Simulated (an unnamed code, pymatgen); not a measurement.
## Powder pattern of ZnCd

Space group Pm-3m (no. 221), a = 3.3963 Å.

```
site  atom    x    y    z
  1b    Cd  1/2  1/2  1/2
  1a    Zn    0    0    0
```

The structure is made up (other elements in a known structure type) and was relaxed with DFT (PBE) in that symmetry; it need not be stable.

Q: Which lines appear with Cu Kα (mean) X-rays, λ = 1.54184 Å between 0° and 80°, and how strong are they (lines of intensity 1 or more; no thermal factor)?

| 2θ (°) | d (Å) | I | hkl |
| --- | --- | --- | --- |
| 26.240 | 3.3963 | 6.9 | 100 |
| 37.448 | 2.4016 | 100.0 | 110 |
| 46.302 | 1.9609 | 1.9 | 111 |
| 53.998 | 1.6982 | 16.6 | 200 |
| 61.003 | 1.5189 | 2.5 | 210 |
| 67.560 | 1.3865 | 32.6 | 211 |
| 79.885 | 1.2008 | 10.0 | 220 |

The strongest lines are 110 at 37.45°, 211 at 67.56° and 200 at 54.00°. These are simulated lines (pymatgen; kinematic powder X-ray diffraction, neutral independent atoms without anomalous dispersion, Lorentz-polarisation factor of an unpolarised beam without monochromator).

Intensity goes as |F|² × multiplicity × Lorentz-polarisation factor, with F = Σ f exp(−B s²) × Σ exp 2πi(hx + ky + lz) over the elements, s = sin θ/λ (f in electrons):

| hkl | s (Å⁻¹) | Cd: f·T × phase sum | Zn: f·T × phase sum | abs F | m | LP | I |
| --- | --- | --- | --- | --- | --- | --- | --- |
| 110 | 0.208 | 38.46 × (1.00) | 24.00 × (1.00) | 62.5 | 12 | 16.7 | 100.0 |
| 220 | 0.416 | 27.84 × (1.00) | 16.96 × (1.00) | 44.8 | 12 | 3.3 | 10.0 |
| 200 | 0.294 | 33.50 × (1.00) | 20.88 × (1.00) | 54.4 | 6 | 7.3 | 16.6 |

For 110, |F| is 100 % of what all atoms in phase would give; for 220 it is 100 %.

Measured cost of the runs behind these results (ZnCd), all on 4 threads of Arm Neoverse V2, shared host:

| program | run | level | atoms | k-mesh | cutoff | wall time |
| --- | --- | --- | --- | --- | --- | --- |
| pymatgen | X-ray powder pattern | – | – | – | – | 1.1 s |
| unnamed code | cell relaxation | PBE | 2 | 8×8×8 | 420 eV | 1.7 s |

[Logs are printed without paths, hosts, clocks, repeated set-up lines and the standing remarks that a program may print on its own settings, such as how far it seeks lower states.]

[A formula made up here can match a known compound.]
